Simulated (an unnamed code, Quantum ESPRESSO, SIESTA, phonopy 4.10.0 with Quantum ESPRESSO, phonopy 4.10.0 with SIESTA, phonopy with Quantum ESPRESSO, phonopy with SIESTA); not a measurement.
# LiSc (Pm-3m): phonons from several programs

Aim: the phonons of LiSc (Pm-3m) from the forces of several programs and bases.

Main program and level: Quantum ESPRESSO 7.5; DFT PBE, plane waves, GBRV ultrasoft pseudopotentials (first level).

This is a report of a sequence of runs, with most program output left out.

The structure was built from a prototype and need not be the compound's stable phase.

## (1) Set-up

The structure is cubic, space group Pm-3m (No. 221). Conventional cell: a = 3.522 Å, b = 3.522 Å, c = 3.522 Å, α = 90.00°, β = 90.00°, γ = 90.00°. Li has 8 Sc at 3.05 Å nearest. Nearest to Sc lie 8 Li at 3.05 Å. Farther neighbours are not listed.

As a file:

```cif
data_structure
_symmetry_space_group_name_H-M 'P 1'
_symmetry_Int_Tables_number 1
_cell_length_a 3.5223
_cell_length_b 3.5223
_cell_length_c 3.5223
_cell_angle_alpha 90.000
_cell_angle_beta 90.000
_cell_angle_gamma 90.000
_cell_volume 43.70
loop_
_atom_site_label
_atom_site_type_symbol
_atom_site_fract_x
_atom_site_fract_y
_atom_site_fract_z
_atom_site_occupancy
Li1 Li 0.00000 0.00000 0.00000 1
Sc2 Sc 0.50000 0.50000 0.50000 1
```

## (2) A first look

A cheap run with smearing and empty bands tells whether the crystal has a gap, which sets the smearing width and the k meshes later on.

This step: DFT PBE, scalar-relativistic, plane waves, PAW; PAW set soft_1 (unnamed code).

File input.yaml:

```yaml
crystal:
  lattice:
    - [3.52230651, 0.0, 0.0]
    - [0.0, 3.52230651, 0.0]
    - [0.0, 0.0, 3.52230651]
  atoms:
    - { symbol: Li, position: [0.0, 0.0, 0.0] }
    - { symbol: Sc, position: [0.5, 0.5, 0.5] }
kpoints:
  mp_grid: { grid: [6, 6, 6] }
hamiltonian:
  xc: pbe
  pseudopotentials: { kind: paw, paw: { folder: soft_1 } }
scf:
  occupations: { method: gaussian, width: 0.1 }
output:
  forces: true
  stress: true
  eigenvalues: true
```

Run with:

```
dft run input.yaml --threads 4 --pin off --max-ram 9216MiB --backend cpu --events-out ev --progress --plain --runs-dir out
```

The job ended after 0.32 s (4 threads of Arm Neoverse V2, shared host; peak memory 0.28 GiB; 0.84 s of CPU time).

Numbers from this step:

| Property | Result |
| --- | --- |
| pressure | -1.079 GPa |
| volume per atom | 21.85 Å³ |
| gap on the k-mesh | 0 eV |

No gap opens on this mesh, so smearing is kept; the start stands at -1.1 GPa.

## (3) Relaxing the cell, Quantum ESPRESSO PBE

A level has its own equilibrium cell, which is sought here; levels that aren't relaxed below take the first one's cell. Plane waves with GBRV ultrasoft potentials: the basis doesn't move with the atoms and converges with the cutoff.

This step: DFT PBE, plane waves, GBRV ultrasoft pseudopotentials (Quantum ESPRESSO 7.5).

File relax.py:

```python
import os
import numpy as np
from ase.io import read, write
from ase.calculators.espresso import Espresso, EspressoProfile
from ase.constraints import FixSymmetry
from ase.optimize import BFGS
from ase.filters import FrechetCellFilter

def calculator(label):
    return Espresso(profile=EspressoProfile(command='mpirun -n 4 pw.x -nk 4', pseudo_dir=os.path.abspath('pseudo')), directory=label,
                    pseudopotentials={'Li': 'Li.upf', 'Sc': 'Sc.upf'}, kpts=(12, 12, 12),
                    input_data=dict(ecutwfc=61.0, ecutrho=366.0, occupations='smearing', smearing='fd', degauss=0.00735, conv_thr=1e-10,
                                    mixing_beta=0.7, electron_maxstep=200, tprnfor=True, tstress=True))

atoms = read('POSCAR')
atoms.set_constraint(FixSymmetry(atoms, symprec=1e-3))
atoms.calc = calculator('relax')
opt = BFGS(FrechetCellFilter(atoms), trajectory='relax.traj')
if not opt.run(fmax=0.002, steps=80):
    raise RuntimeError('relaxation not converged')
print('cell', atoms.cell.cellpar().round(4), 'volume per atom', round(atoms.get_volume() / len(atoms), 4))
```

File POSCAR:

```
Li Sc
 1.0000000000000000
     3.5223065099999999    0.0000000000000000    0.0000000000000000
     0.0000000000000000    3.5223065099999999    0.0000000000000000
     0.0000000000000000    0.0000000000000000    3.5223065099999999
 Li  Sc 
   1   1
Direct
  0.0000000000000000  0.0000000000000000  0.0000000000000000
  0.5000000000000000  0.5000000000000000  0.5000000000000000
```

Run with:

```
python relax.py
```

Step by step:

```csv
step,energy less that of the first step (eV),volume (Å³)
1,0.0000,43.70
2,-0.0007,43.57
3,-0.0038,42.43
4,-0.0038,42.45
```

```csv
"conventional cell, symmetrised",before,after,change
a (Å),3.522,3.488,-1.0 %
b (Å),3.522,3.488,-1.0 %
c (Å),3.522,3.488,-1.0 %
volume (Å³/atom),21.85,21.23,-2.9 %
```

Final coordinates:

```cif
data_structure
_symmetry_space_group_name_H-M 'P 1'
_symmetry_Int_Tables_number 1
_cell_length_a 3.4885
_cell_length_b 3.4885
_cell_length_c 3.4885
_cell_angle_alpha 90.000
_cell_angle_beta 90.000
_cell_angle_gamma 90.000
_cell_volume 42.45
loop_
_atom_site_label
_atom_site_type_symbol
_atom_site_fract_x
_atom_site_fract_y
_atom_site_fract_z
_atom_site_occupancy
Li1 Li 0.00000 0.00000 0.00000 1
Sc2 Sc 0.50000 0.50000 0.50000 1
```

Numbers from this step:

```yaml
volume_per_atom: 21.23 Å³
```

The cutoff is raised for this step, since the stress converges more slowly than the forces and a low one would shrink the cell.

## (4) Displaced cells, Quantum ESPRESSO PBE (own cell)

Moving one atom of a 2×2×2 supercell by 0.02 Å and reading all forces gives a row of force constants; symmetry keeps the number of cells small.

File forces.py:

```python
import os
import numpy as np
from ase.io import read, write
from ase.calculators.espresso import Espresso, EspressoProfile
from glob import glob

def calculator(label):
    return Espresso(profile=EspressoProfile(command='mpirun -n 4 pw.x -nk 4', pseudo_dir=os.path.abspath('pseudo')), directory=label,
                    pseudopotentials={'Li': 'Li.upf', 'Sc': 'Sc.upf'}, kpts=(5, 5, 5),
                    input_data=dict(ecutwfc=45.0, ecutrho=270.0, occupations='smearing', smearing='fd', degauss=0.00735, conv_thr=1e-10,
                                    mixing_beta=0.7, electron_maxstep=200, tprnfor=True, tstress=False))

forces = []
for name in sorted(glob('POSCAR-*')):
    atoms = read(name, format='vasp')
    atoms.calc = calculator(name.replace('POSCAR', 'disp'))
    forces.append(atoms.get_forces())
    print(name, 'energy', round(atoms.get_potential_energy(), 6), 'eV  largest force', round(float(abs(forces[-1]).max()), 5), 'eV/A', flush=True)
np.save('forces.npy', np.array(forces))
```

File POSCAR:

```
Li Sc
 1.0000000000000000
     3.4884989000000002    0.0000000000000000    0.0000000000000000
     0.0000000000000000    3.4884989000000002    0.0000000000000000
     0.0000000000000000    0.0000000000000000    3.4884989000000002
 Li  Sc 
   1   1
Direct
  0.0000000000000000  0.0000000000000000  0.0000000000000000
  0.5000000000000000  0.5000000000000000  0.5000000000000000
```

File displace.py:

```python
import phonopy
from phonopy.interface.calculator import read_crystal_structure, write_supercells_with_displacements

cell, info = read_crystal_structure('POSCAR', interface_mode='vasp')
ph = phonopy.Phonopy(cell, supercell_matrix=[2, 2, 2], primitive_matrix='P')
ph.generate_displacements(distance=0.02)
write_supercells_with_displacements('vasp', ph.supercell, ph.supercells_with_displacements)
ph.save('phonopy_disp.yaml')
print(len(ph.supercells_with_displacements), 'displaced supercells of', len(ph.supercell), 'atoms')
```

Run with:

```
python displace.py
python forces.py
```

The largest force components lie between 0.052 and 0.056 eV/Å. The forces are taken at 45 Ry, well under the cutoff of the relaxation, so they carry a larger basis error.

## (5) From forces to phonons, Quantum ESPRESSO PBE (own cell)

Forces over shifts give the constants, symmetry fills in the rest, and the drift of the forces is removed so that the acoustic modes vanish at Γ. Only wavevectors that fit the supercell are exact.

File phonons.py:

```python
import numpy as np
import phonopy

ph = phonopy.load('phonopy_disp.yaml', produce_fc=False, is_nac=False)
f = np.load('forces.npy')
ph.forces = f - f.mean(axis=1, keepdims=True)
ph.produce_force_constants()
ph.symmetrize_force_constants()
ph.run_mesh([2, 2, 2], is_gamma_center=True)
for q, w, x in zip(ph.mesh.qpoints, ph.mesh.weights, ph.mesh.frequencies):
    print('q', np.round(q, 4), 'weight', w, 'THz', np.round(x, 3))
ph.run_mesh([15, 15, 15], is_gamma_center=True)
ph.run_thermal_properties(temperatures=[100, 300], cutoff_frequency=0.05)
for t, F, S, C in zip(*ph.thermal_properties.thermal_properties):
    print(f'T {t:.0f} K  F {F:.3f} kJ/mol  S {S:.3f} J/K/mol  Cv {C:.3f} J/K/mol')
```

Run with:

```
python phonons.py
```

Worked out from the results:

| Property | Result |
| --- | --- |
| share of modes beyond 3i cm⁻¹ on the dense interpolated mesh | 0 |
| mean frequency | 217.4 cm⁻¹ |
| Debye temperature (second moment) | 452 K |
| logarithmic mean frequency | 185.6 cm⁻¹ |
| lowest frequency on the path | 0 cm⁻¹ |
| highest optical zone-centre mode (no LO-TO term) | 355.4 cm⁻¹ |
| lowest optical zone-centre mode | 355.4 cm⁻¹ |
| lowest mode on the q mesh (acoustic ones at the zone centre apart) | 93.12 cm⁻¹ |
| zero-point energy per atom | 40.42 meV |
| heat capacity at 300 K | 22.40 J/(mol atoms K) |
| vibrational entropy at 300 K | 29.19 J/(mol atoms K) |

No LO-TO term; unit eigenvectors of the mass-weighted matrix. The modes at Γ (shares of kinetic energy by element, %):

```csv
mode,frequency (cm⁻¹),symmetry,Li %,Sc %
1,0.0,T1u,13,87
2,0.0,T1u,13,87
3,0.0,T1u,13,87
4,355.4,T1u,87,13
5,355.4,T1u,87,13
6,355.4,T1u,87,13
```

Displacements in mode 4 (355.4 cm⁻¹), the largest set to 1:
```
Li1  0.00  0.00  1.00
Sc2  0.00  0.00 -0.15
```

Frequencies (cm⁻¹) at each irreducible wavevector; negative means imaginary. Frequencies by wavevector:

```csv
q (fractions),star,mode 1,mode 2,mode 3,mode 4,mode 5,mode 6
0 0 0,1,0,0,0,355.4,355.4,355.4
-0.5 0 0,3,112.5,123.5,123.5,306.8,338.8,338.8
-0.5 -0.5 0,3,93.12,93.21,93.21,301.4,301.4,358.2
-0.5 -0.5 -0.5,1,181.7,181.7,181.7,292.9,292.9,292.9
```

Phonopy, no LO-TO term. The phonon branches at the labelled points (cm⁻¹):

```csv
point,branch 1,branch 2,branch 3,branch 4,branch 5,branch 6
Γ,0,0,0,355,355,355
halfway,72,85,85,334,348,348
X,112,124,124,307,339,339
halfway,106,109,110,304,320,349
M,93,93,93,302,302,358
halfway,60,98,120,318,335,348
Γ,0,0,0,355,355,355
halfway,103,103,130,319,328,328
R,182,182,182,293,293,293
halfway,119,128,136,301,321,326
X,112,124,124,307,339,339
jump to R,182,182,182,293,293,293
halfway,142,142,144,298,298,327
M,93,93,93,302,302,358
```

Phonopy on the run's constants, 17x17x17 mesh, Gaussian sigma 2.8 cm-1. Phonon density of states against wavenumber; read off at these points; values in 1/cm⁻¹/cell:

```csv
wavenumber (cm⁻¹),Li,Sc
-10.0,0,0
0.0,1.0e-5,7.8e-5
10.0,1.3e-5,9.7e-5
20.0,6.6e-5,4.7e-4
30.0,2.6e-4,0.00182
40.0,3.1e-4,0.00228
50.0,4.6e-4,0.00361
60.0,7.3e-4,0.00617
70.0,0.00111,0.0103
80.0,0.00130,0.0137
90.0,0.00172,0.0206
100.0,0.00222,0.0411
110.0,0.00196,0.0571
120.0,0.00140,0.0694
122.0,0.00126,0.0699
130.0,7.4e-4,0.0316
140.0,4.7e-4,0.0151
150.0,3.2e-4,0.00956
160.0,1.5e-4,0.00603
170.0,5.7e-5,0.00386
180.0,2.5e-6,0.00122
190.0,0,1.7e-6
200.0,0,0
210.0,0,0
220.0,0,0
230.0,0,0
240.0,0,0
250.0,0,0
260.0,0,0
270.0,0,0
280.0,0,0
290.0,0.00131,3.0e-5
300.0,0.0522,0.00303
305.3,0.0707,0.00323
310.0,0.0520,0.00201
320.0,0.0374,0.00159
330.0,0.0405,0.00177
340.0,0.0601,0.00242
344.4,0.0630,0.00291
350.0,0.0426,0.00241
360.0,0.00211,6.6e-5
370.0,0,0
```

Harmonic thermodynamic functions per atom, summed by phonopy over a mesh off the zone centre; melting is ignored. Thermodynamic functions:

```csv
T (K),F_vib (meV/atom),S (J/mol-atom/K),C_V (J/mol-atom/K)
0,40.42,0,0
50,40.01,2.779,5.972
100,36.94,9.138,12.72
200,21.29,20.57,19.88
300,-4.71,29.19,22.4
400,-38.53,35.8,23.45
500,-78.46,41.09,23.96
600,-123.4,45.49,24.25
700,-172.5,49.24,24.43
800,-225.3,52.51,24.55
900,-281.2,55.41,24.63
1000,-340.1,58.01,24.69
```

The lowest mode on the 2×2×2 mesh, acoustic ones at Γ apart, lies at 93 cm⁻¹.

## (6) Relaxing the cell, SIESTA PBE DZ

A level has its own equilibrium cell, which is sought here; levels that aren't relaxed below take the first one's cell. Strictly confined atomic orbitals (DZ) keep the basis small; forces then carry an error of the basis and a ripple from the real-space grid.

This step: DFT PBE, numerical atomic orbitals (DZ), PseudoDojo norm-conserving pseudopotentials converted to PSML (SIESTA 5.4.2).

File relax.py:

```python
import os
import numpy as np
from ase.io import read, write
from ase.units import Rydberg
from ase.calculators.siesta import Siesta
from ase.calculators.siesta.parameters import Species
from ase.constraints import FixSymmetry
from ase.optimize import BFGS
from ase.filters import FrechetCellFilter

def calculator(label):
    return Siesta(label='siesta', directory=label, command='mpirun -n 4 siesta < PREFIX.fdf > PREFIX.out', xc='PBE', basis_set='DZ',
                  energy_shift=0.005 * Rydberg, mesh_cutoff=800 * Rydberg, spin='non-polarized', pseudo_path=os.path.abspath('pseudo'), symlink_pseudos=True,
                  species=[Species(symbol=e, basis_set='DZ', pseudopotential=e + '.psml') for e in ['Li', 'Sc']],
                  fdf_arguments={'kgrid.MonkhorstPack': ['12 0 0 0.0', '0 12 0 0.0', '0 0 12 0.0'], 'SCF.DM.Tolerance': 1e-6, 'MaxSCFIterations': 200, 'SCF.MustConverge': True,
                                 'ElectronicTemperature': '0.1 eV', 'SCF.Mixer.Weight': 0.2, 'SCF.Mixer.History': 8, 'Diag.ParallelOverK': True, 'PAO.Polarization.NonPerturbative': True,
                                 'Grid.CellSampling': ['0.5 0.5 0.0', '0.5 0.0 0.5', '0.0 0.5 0.5']})

atoms = read('POSCAR')
atoms.set_constraint(FixSymmetry(atoms, symprec=1e-3))
atoms.calc = calculator('relax')
opt = BFGS(FrechetCellFilter(atoms), trajectory='relax.traj')
if not opt.run(fmax=0.002, steps=80):
    raise RuntimeError('relaxation not converged')
print('cell', atoms.cell.cellpar().round(4), 'volume per atom', round(atoms.get_volume() / len(atoms), 4))
```

POSCAR is that of step 4.

Run with:

```
python relax.py
```

Relaxation path:

```csv
step,energy less that of the first step (eV),volume (Å³)
1,0.0000,42.45
2,-0.0001,42.40
3,-0.0008,41.80
```

```csv
"conventional cell, symmetrised",before,after,change
a (Å),3.488,3.471,-0.5 %
b (Å),3.488,3.471,-0.5 %
c (Å),3.488,3.471,-0.5 %
volume (Å³/atom),21.23,20.90,-1.5 %
```

Final coordinates:

```xyz
2
Lattice="3.4706 0.0000 0.0000 0.0000 3.4706 0.0000 0.0000 0.0000 3.4706" Properties=species:S:1:pos:R:3 pbc="T T T"
Li    0.0000    0.0000    0.0000
Sc    1.7353    1.7353    1.7353
```

Worked out from the results:

- volume per atom: 20.90 Å³

Its volume is 1.5 % below that of the first level.

## (7) Forces on displaced supercells, SIESTA PBE DZ (own cell)

File forces.py:

```python
import os
import numpy as np
from ase.io import read, write
from ase.units import Rydberg
from ase.calculators.siesta import Siesta
from ase.calculators.siesta.parameters import Species
from glob import glob

def calculator(label):
    return Siesta(label='siesta', directory=label, command='mpirun -n 4 siesta < PREFIX.fdf > PREFIX.out', xc='PBE', basis_set='DZ',
                  energy_shift=0.005 * Rydberg, mesh_cutoff=800 * Rydberg, spin='non-polarized', pseudo_path=os.path.abspath('pseudo'), symlink_pseudos=True,
                  species=[Species(symbol=e, basis_set='DZ', pseudopotential=e + '.psml') for e in ['Li', 'Sc']],
                  fdf_arguments={'kgrid.MonkhorstPack': ['5 0 0 0.0', '0 5 0 0.0', '0 0 5 0.0'], 'SCF.DM.Tolerance': 1e-6, 'MaxSCFIterations': 200, 'SCF.MustConverge': True,
                                 'ElectronicTemperature': '0.1 eV', 'SCF.Mixer.Weight': 0.2, 'SCF.Mixer.History': 8, 'Diag.ParallelOverK': True, 'PAO.Polarization.NonPerturbative': True,
                                 'Grid.CellSampling': ['0.5 0.5 0.0', '0.5 0.0 0.5', '0.0 0.5 0.5']})

forces = []
for name in sorted(glob('POSCAR-*')):
    atoms = read(name, format='vasp')
    atoms.calc = calculator(name.replace('POSCAR', 'disp'))
    forces.append(atoms.get_forces())
    print(name, 'energy', round(atoms.get_potential_energy(), 6), 'eV  largest force', round(float(abs(forces[-1]).max()), 5), 'eV/A', flush=True)
np.save('forces.npy', np.array(forces))
```

File POSCAR:

```
Li Sc
 1.0000000000000000
     3.4706380999999999    0.0000000000000000    0.0000000000000000
     0.0000000000000000    3.4706380999999999    0.0000000000000000
     0.0000000000000000    0.0000000000000000    3.4706380999999999
 Li  Sc 
   1   1
Direct
  0.0000000000000000  0.0000000000000000  0.0000000000000000
  0.4999999999999999  0.4999999999999999  0.4999999999999999
```

displace.py is that of step 4.

Run with:

```
python displace.py
python forces.py
```

Worked out from the results:

| Item | Value |
| --- | --- |
| net force left over, by displaced cell | 1.00e-5, 1.30e-4 eV/Å |

The largest force components lie between 0.061 and 0.071 eV/Å.

## (8) Force constants by phonopy, SIESTA PBE DZ (own cell)

phonons.py is that of step 5.

Run with:

```
python phonons.py
```

Worked out from the results:

| Property | Result |
| --- | --- |
| share of modes beyond 3i cm⁻¹ on the dense interpolated mesh | 8.00e-4 |
| lowest frequency on the path | -13.31 cm⁻¹ |
| highest optical zone-centre mode (no LO-TO term) | 392.4 cm⁻¹ |
| lowest optical zone-centre mode | 392.4 cm⁻¹ |
| lowest mode on the q mesh (acoustic ones at the zone centre apart) | 100.4 cm⁻¹ |

No LO-TO term; unit eigenvectors of the mass-weighted matrix. The modes at Γ (shares of kinetic energy by element, %):

```csv
mode,frequency (cm⁻¹),symmetry,Li %,Sc %
1,0.0,T1u,13,87
2,0.0,T1u,13,87
3,0.0,T1u,13,87
4,392.4,T1u,87,13
5,392.4,T1u,87,13
6,392.4,T1u,87,13
```

Frequencies (cm⁻¹) at each irreducible wavevector; negative means imaginary. Frequencies by wavevector:

```csv
q (fractions),star,mode 1,mode 2,mode 3,mode 4,mode 5,mode 6
0 0 0,1,0,0,0,392.4,392.4,392.4
-0.5 0 0,3,120.1,140.3,140.3,314.7,340.4,340.4
-0.5 -0.5 0,3,100.4,100.4,134.3,357.3,373.1,373.1
-0.5 -0.5 -0.5,1,183.8,183.8,183.8,324.8,324.8,324.8
```

Phonopy, no LO-TO term. Phonon branches along the path, in cm⁻¹:

```csv
point,branch 1,branch 2,branch 3,branch 4,branch 5,branch 6
Γ,0,0,0,392,392,392
halfway,72,91,91,359,369,369
X,120,140,140,315,340,340
halfway,109,117,137,347,349,358
M,100,100,134,357,373,373
halfway,43,115,137,346,360,369
Γ,0,0,0,392,392,392
halfway,109,109,144,346,358,358
R,184,184,184,325,325,325
halfway,127,128,153,345,349,355
X,120,140,140,315,340,340
jump to R,184,184,184,325,325,325
halfway,143,143,161,341,352,352
M,100,100,134,357,373,373
```

Phonopy on the run's constants, 17x17x17 mesh, Gaussian sigma 3.1 cm-1. Table of phonon density of states by wavenumber; read off at these points; values in 1/cm⁻¹/cell:

```csv
wavenumber (cm⁻¹),Li,Sc
-20.0,6.7e-6,4.7e-5
-10.0,6.0e-5,4.0e-4
0.0,1.0e-5,6.4e-5
10.0,7.2e-5,4.6e-4
20.0,3.4e-4,0.00222
30.0,3.4e-4,0.00228
40.0,5.5e-4,0.00381
50.0,5.9e-4,0.00424
60.0,7.8e-4,0.00577
70.0,0.00106,0.00842
80.0,0.00108,0.00929
90.0,0.00156,0.0148
100.0,0.00186,0.0200
110.0,0.00206,0.0272
120.0,0.00184,0.0295
130.0,0.00181,0.0494
136.1,0.00163,0.0795
140.0,0.00122,0.0675
150.0,5.0e-4,0.0182
160.0,2.2e-4,0.00990
170.0,9.0e-5,0.00595
180.0,2.1e-5,0.00247
190.0,0,4.7e-5
200.0,0,0
210.0,0,0
220.0,0,0
230.0,0,0
240.0,0,0
250.0,0,0
260.0,0,0
270.0,0,0
280.0,0,0
290.0,0,0
300.0,0,0
310.0,7.6e-5,0
320.0,0.00235,4.4e-5
330.0,0.0113,2.5e-4
340.0,0.0424,9.4e-4
350.0,0.109,0.00368
360.0,0.0700,0.00568
370.0,0.0327,0.00376
380.0,0.00906,0.00124
390.0,0.00274,4.1e-4
400.0,2.2e-5,1.5e-6
410.0,0,0
```

The thermal lines of the log leave the imaginary modes out and are not taken as results.

The top of the spectrum, reached at another wavevector, goes from 358 cm⁻¹ in the first level to 392 cm⁻¹, in a cell 1.5 % smaller, which alone would push it that way. Between the solved points the interpolation dips to 13i cm⁻¹, which a larger supercell would have to confirm.

## (9) Side by side: Quantum ESPRESSO PBE GBRV ultrasoft 45 (own cell) and SIESTA PBE DZ (own cell)

Modes are matched by rank at each shared wavevector, so modes of unlike symmetry can be paired where their order differs.

The SIESTA run has an energy shift of 0.005 Ry.

Worked out from the results:

* root-mean-square difference: 29.38 cm⁻¹
* largest difference: 71.69 cm⁻¹
* root-mean-square difference on the path: 25.7 cm⁻¹
* largest difference on the path: 71.6 cm⁻¹

The 12 of 21 modes that differ most. Frequencies side by side:

```csv
q (reciprocal lattice),mode,Quantum ESPRESSO PBE GBRV ultrasoft 45 (own cell) (cm⁻¹),SIESTA PBE DZ (own cell) (cm⁻¹)
0 0 0,4,355.4,392.4
0 0 0,5,355.4,392.4
0 0 0,6,355.4,392.4
-0.5 0 0,2,123.5,140.3
-0.5 0 0,3,123.5,140.3
-0.5 -0.5 0,3,93.21,134.3
-0.5 -0.5 0,4,301.4,357.3
-0.5 -0.5 0,5,301.4,373.1
-0.5 -0.5 0,6,358.2,373.1
-0.5 -0.5 -0.5,4,292.9,324.8
-0.5 -0.5 -0.5,5,292.9,324.8
-0.5 -0.5 -0.5,6,292.9,324.8
```

Lines: Quantum ESPRESSO PBE GBRV ultrasoft 45 (own cell). Phonon branches along the path, in cm⁻¹:

(Unchanged from step 5.)

The same for SIESTA PBE DZ (own cell):

```csv
point,branch 1,branch 2,branch 3,branch 4,branch 5,branch 6
Γ,0,0,0,392,392,392
X,120,140,140,315,340,340
M,100,100,134,357,373,373
Γ,0,0,0,392,392,392
R,184,184,184,325,325,325
X,120,140,140,315,340,340
R,184,184,184,325,325,325
M,100,100,134,357,373,373
```

Differences on the mesh leave out the acoustic modes at Γ and count each listed wavevector once.

The largest difference on the solved modes is 71.7 cm⁻¹, 20 % of the first level's highest frequency, between 301 and 373 cm⁻¹ as paired by rank. With one functional a miss of this size is no scatter between programs: it points to the atomic-orbital basis or the pseudopotentials of the second run.

(Part 1 of 2 ends here.)

[Host names and launcher messages were left out of these logs when they were recorded.]

[Logs are printed without paths, hosts, clocks, repeated set-up lines and the standing remarks that a program may print on its own settings, such as how far it seeks lower states.]

[Hosts, paths, dates, database ids (printed as entryN), source tags and the programs' standing remarks are cut or masked in the printed files.]
